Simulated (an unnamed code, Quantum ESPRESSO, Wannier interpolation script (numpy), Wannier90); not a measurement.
# Turning the moments of free-standing square Cr monolayer, spacing 2.714 A

The moments of free-standing square Cr monolayer, spacing 2.714 A are set along different axes. Does the Hall vector follow them, and does its size change?

Method: PBE, plane waves, spinors with spin–orbit coupling; Wannier interpolation on the unnamed code's states.

Report form: the programs' logs are mostly left out.

## 1. The structure

The cell holds 1 atom: 1 Cr. Cell: a = 2.714 Å, b = 2.714 Å, c = 14.000 Å, α = 90.0°, β = 90.0°, γ = 90.0°. model lattice. Vacuum lies along c.

 

## 2. The state with spin–orbit coupling, the unnamed code

Without spin–orbit coupling the anomalous Hall conductivity of a collinear magnet vanishes, so the run uses two-component states. It also sets the energy scale for the windows of the Wannier step. With the coupling on, the direction of the moments lowers the symmetry and decides which components may be finite. A path through the zone is solved too, as a test for the model.

Starting order: parallel moments, majority spin along (0.00, 0.00, 1.00).

Input file input.yaml:

```yaml
crystal:
  lattice:
    - [2.714, 0.0, 0.0]
    - [0.0, 2.714, 0.0]
    - [0.0, 0.0, 14.0]
  atoms:
    - { symbol: Cr, position: [0.0, 0.0, 0.5], spin: 2.5, spin_axis: [0.0, 0.0, 1.0] }
kpoints:
  mp_grid: { grid: [8, 8, 1] }
  band_path:
    path: [[0.0, 0.0, 0.0], [0.0, 0.5, 0.0], [0.5, 0.5, 0.0], [0.0, 0.0, 0.0]]
    npoints: 15
scf:
  occupations: { method: fermi_dirac, width: 0.05 }
  n_extra_bands: 14
  max_iter: 120
hamiltonian:
  xc: pbe
  pseudopotentials: { kind: nc_fr }
magnetization:
  noncollinear: true
  spin_orbit: true
basis:
  ecutwfc: 1020.0
output:
  write_bands: true
  eigenvalues: true
checkpoint:
  write: ck
```

Run with:

```
> dft run input.yaml --threads 2 --pin off --max-ram 6144MiB --backend cpu --events-out ev --progress --plain --runs-dir out
```

The job ended after 24 s (2 threads of Intel Xeon 6975P-C (Granite Rapids), shared host; peak memory 0.88 GiB).

Read from the output:

| Property | Result |
| --- | --- |
| Fermi energy | -1.226 eV |
| magnetization | 4.302 μB |

The run ends ferromagnetic, in the typed pattern.

The cutoff lies under the one recommended for these potentials, to save time; total energies need not be converged at it.

## 3. Overlaps and projections

The dense sums are done on a tight-binding model made from this coarse mesh. The frozen window covers the Fermi energy, where the model has to be best; the outer window reaches high to give the trial orbitals states to project on.

Trial orbitals: Cr 4s, Cr 4p and Cr 3d (18 spinor functions). The windows are counted from the Fermi energy of the run before: outer to 38.0 eV above it, frozen to 3.0 eV.

input.yaml, the sections that differ from step 2:

```yaml
kpoints:
  mp_grid: { grid: [8, 8, 1] }
checkpoint:
  read: ck
  post_process_only: true
output:
  wannier:
    kmesh: [5, 5, 1]
    projections:
      - { species: Cr, l: s, shell: 4 }
      - { species: Cr, l: p, shell: 4 }
      - { species: Cr, l: d, shell: 3 }
    seedname: w
    disentanglement: { window: [-6.19, 36.77], frozen_window: [-6.19, 1.77] }
# crystal, scf, hamiltonian, magnetization, basis: as in step 2
```

Wall time 2.2 min (2 threads); peak memory 2.1 GiB.

The run wrote the overlaps, projections and energies for the next step.

## 4. Interpolation on dense meshes

The Berry curvature peaks sharply where spin–orbit coupling splits states near the Fermi energy, so the sum is repeated on finer meshes, and a temperature smooths the occupation step.

A script picks the subspace from the projections, lowers the spread by a short descent, and takes spin and orbital operators from the orthonormalised projections. Pairs of states closer than 0.02 eV are damped in the spin and orbital sums (the key broadening serves the optics alone). Meshes are rounded to multiples of the Wannier mesh, and the results are averaged over the point group, which imposes its zeros and equalities. The tops of the windows are set anew from the energies on the Wannier mesh. The key l_leaves_out drops the listed p shells from the orbital operator. The cell holds 14.0 Å along the normal, vacuum included. Logs give S/cm of that cell; tables and results give the sheet's conductance, and components with a current or field along the normal have no meaning. The axis is that of the majority spin, which the programs print as a positive magnetization.

Input file berry.in:

```
seed = w
model = projections
fermi_energy = -1.22617
temperature = 100
threads = 2
electrons = 6
moments = 0.000 0.000 3.479
meshes = 60 60 1  130 130 1  195 195 1
reduce_mesh = true
outer_window = -6.19 36.54
frozen_window = -6.19 1.77
subspace_iterations = 15
spread_steps = 150
start = atomic
l_leaves_out = 2  # p shells of the metals
broadening = 0.1
plane = -0.5 -0.5 -0.0  1 0 0  0 1 0
plane_points = 61
node_window = 0.2
node_mesh = 14
tight_binding_limit = true
bands_file = bands.tsv
path = 0 0 0  0 0.5 0  0.5 0.5 0  0 0 0
check_window = 1.5
```

Run with:

```
> python berry.py berry.in
```

The job ended after 8.7 s (2 threads; peak memory 0.25 GiB; 12 s of CPU time).

Counting electrons on the dense mesh moves the Fermi energy by -25 meV from the typed one; the mesh and smearing of the self-consistent run and the miss of the model all enter. All sums of the script use the moved value.

The model follows the run's bands within 1.5 eV of the Fermi energy to 31 meV r.m.s. and 204 meV at worst, inside the 50 and 400 meV that were set as limits.

On the meshes from coarse to fine the Hall conductance at 100 K reads -0.127, -0.129 and -0.131 e²/h. The last step changes it by under 1 %, so at the Fermi energy the sum has settled for this model.

On the meshes from coarse to fine the spin Hall component z:xy at 100 K reads 0.027, 0.026 and 0.025 (hbar/e) e²/h. The value is small.

T = 100 K, mesh [195, 195, 1]. Table of anomalous Hall conductivity, xy by shift of the Fermi energy, zero at the neutral filling:

shift of the Fermi energy (eV), anomalous Hall conductivity, xy (e²/h) and a bar from the least value:
```
    -1.50       1.25 ##############################
    -1.35       0.29 #####################
    -1.20       0.09 ####################
    -1.05       0.06 ###################
    -0.95       0.08 ###################
    -0.80       0.19 ####################
    -0.65       0.38 ######################
    -0.50      -0.24 #################
    -0.35      -2.08 
    -0.20      -1.03 #########
    -0.05      -0.22 #################
     0.00      -0.13 ##################
     0.05      -0.09 ##################
     0.20      -0.09 ##################
     0.35      -0.08 ##################
     0.50      -0.08 ##################
     0.65      -0.09 ##################
     0.80      -0.16 #################
     0.95      -0.27 ################
     1.05      -0.30 ################
     1.20      -0.17 #################
     1.35      -0.10 ##################
     1.50      -0.12 ##################
```

T = 100 K, mesh [195, 195, 1]. Spin Hall conductivity, z:xy against shift of the Fermi energy, zero at the neutral filling:

| shift of the Fermi energy (eV) | spin Hall conductivity, z:xy ((hbar/e) e²/h) |
| --- | --- |
| -1.50 | -0.584 |
| -1.40 | -0.199 |
| -1.30 | -0.081 |
| -1.20 | -0.045 |
| -1.10 | -0.031 |
| -1.00 | -0.03 |
| -0.90 | -0.057 |
| -0.80 | -0.106 |
| -0.65 | -0.128 |
| -0.55 | 0.016 |
| -0.45 | 0.149 |
| -0.35 | 0.868 |
| -0.25 | 0.293 |
| -0.15 | 0.126 |
| -0.05 | 0.012 |
| 0.00 | 0.025 |
| 0.05 | 0.031 |
| 0.15 | 0.035 |
| 0.25 | 0.031 |
| 0.35 | 0.026 |
| 0.45 | 0.023 |
| 0.55 | 0.02 |
| 0.65 | 0.015 |
| 0.80 | -0.015 |
| 0.90 | -0.051 |
| 1.00 | 0.124 |
| 1.10 | 0.085 |
| 1.20 | 0.074 |
| 1.30 | 0.041 |
| 1.40 | 0.028 |
| 1.50 | 0.016 |

## 5. Self-consistent run, the unnamed code

The moments are set along another axis, and the chain is run anew.

Starting order: parallel moments, majority spin along (1.00, 0.00, 0.00).

input.yaml, the sections that differ from step 3:

```yaml
crystal:
  lattice:
    - [2.714, 0.0, 0.0]
    - [0.0, 2.714, 0.0]
    - [0.0, 0.0, 14.0]
  atoms:
    - { symbol: Cr, position: [0.0, 0.0, 0.5], spin: 2.5, spin_axis: [1.0, 0.0, 0.0] }
kpoints:
  mp_grid: { grid: [8, 8, 1] }
  band_path:
    path: [[0.0, 0.0, 0.0], [0.0, 0.5, 0.0], [0.5, 0.5, 0.0], [0.0, 0.0, 0.0]]
    npoints: 15
output:
  write_bands: true
  eigenvalues: true
checkpoint:
  write: ck
# scf, hamiltonian, magnetization, basis: as in step 3
```

Run with:

```
> dft run input.yaml --threads 2 --pin off --max-ram 6144MiB --backend cpu --events-out ev --progress --plain --runs-dir out
```

Wall time 37 s (2 threads); peak memory 0.97 GiB; 69 s of CPU time.

Numbers from this step:

- Fermi energy: -1.226 eV
- magnetization: 4.303 μB

The run ends ferromagnetic, in the typed pattern.

## 6. Wannier functions

The Wannier step is made anew for this run.

Trial orbitals: Cr 4s, Cr 4p and Cr 3d (18 spinor functions). The windows are counted from the Fermi energy of the run before: outer to 38.0 eV above it, frozen to 3.0 eV.

input.yaml, the sections that differ from step 5:

```yaml
kpoints:
  mp_grid: { grid: [8, 8, 1] }
checkpoint:
  read: ck
  post_process_only: true
output:
  wannier:
    kmesh: [5, 5, 1]
    projections:
      - { species: Cr, l: s, shell: 4 }
      - { species: Cr, l: p, shell: 4 }
      - { species: Cr, l: d, shell: 3 }
    seedname: w
    disentanglement: { window: [-6.19, 36.77], frozen_window: [-6.19, 1.77] }
# crystal, scf, hamiltonian, magnetization, basis: as in step 5
```

Run time: 3.6 min. Hardware: 2 threads; peak memory 2.3 GiB; 6.1 min of CPU time.

The run wrote the overlaps, projections and energies for the next step.

## 7. Berry-phase sums

The script again builds its own model from the overlaps and sums it.

berry.in: that of step 4 with these lines changed.

```diff
@@ -2,3 +2,3 @@
 model = projections
-fermi_energy = -1.22617
+fermi_energy = -1.22570
 temperature = 100
@@ -6,3 +6,3 @@
 electrons = 6
-moments = 0.000 0.000 3.479
+moments = 3.479 -0.000 -0.000
 meshes = 60 60 1  130 130 1  195 195 1
@@ -14,3 +14,2 @@
 start = atomic
-l_leaves_out = 2  # p shells of the metals
 broadening = 0.1
```

Run with:

```
> python berry.py berry.in
```

Run time: 10 s. Hardware: 2 threads; peak memory 0.25 GiB.

Counting electrons on the dense mesh moves the Fermi energy by -25 meV from the typed one; the mesh and smearing of the self-consistent run and the miss of the model all enter. All sums of the script use the moved value.

The model follows the run's bands within 1.5 eV of the Fermi energy to 32 meV r.m.s. and 210 meV at worst, inside the 50 and 400 meV that were set as limits.

The magnetic point group allows no Hall current in the plane, so the Hall and Nernst sums vanish at every filling.

## 8. The runs together

| run | Hall conductance, xy (e²/h) | miss along the path near the Fermi energy, r.m.s. (eV) | core-minutes |
| --- | --- | --- | --- |
| spin along (0.00, 0.00, 1.00) | -0.131 | 0.0311 | 5.6 |
| spin along (1.00, 0.00, 0.00) | 0 | 0.0321 | 8.7 |

## 9. What came out

- Hall conductance, xy, spin along (0.00, 0.00, 1.00): -0.131 e²/h
- Hall conductance, xy, spin along (1.00, 0.00, 0.00): 0 e²/h

**Reading.** The sheet's Hall conductance is -0.131 e²/h with the spin along the normal and 0 e²/h with it in the plane, where the symmetry of this direction forbids it at every filling. The key l_leaves_out is set in some of the runs alone, so the orbital Hall values in their logs rest on different operators. The free energy is lowest for spin along (0.00, 0.00, 1.00), by 0.099 meV a cell; on these meshes that difference is a rough guide at best. Only the intrinsic part is computed; wherever there are carriers, scattering adds side-jump and skew parts of either sign. The typed magnetic state was kept; it was not shown to be the lowest, and a real sample may order otherwise. The atoms were not relaxed.

[Logs and program files are shortened in this print: banners, set-up blocks, solver, clock and traceback lines can be left out without a mark of their own.]

[Logs are printed without paths, hosts, clocks, repeated set-up lines and the standing remarks that a program may print on its own settings, such as how far it seeks lower states.]

[Hosts, paths, dates, database ids (printed as entryN), source tags and the programs' standing remarks are cut or masked in the printed files.]

[Where a cell is said to come from a database of computed structures, the database is the Materials Project.]

[Lattice constants of own cells that a recipe calls measured were typed without a cited source.]

[This study's Quantum ESPRESSO runs used version 7.5.]
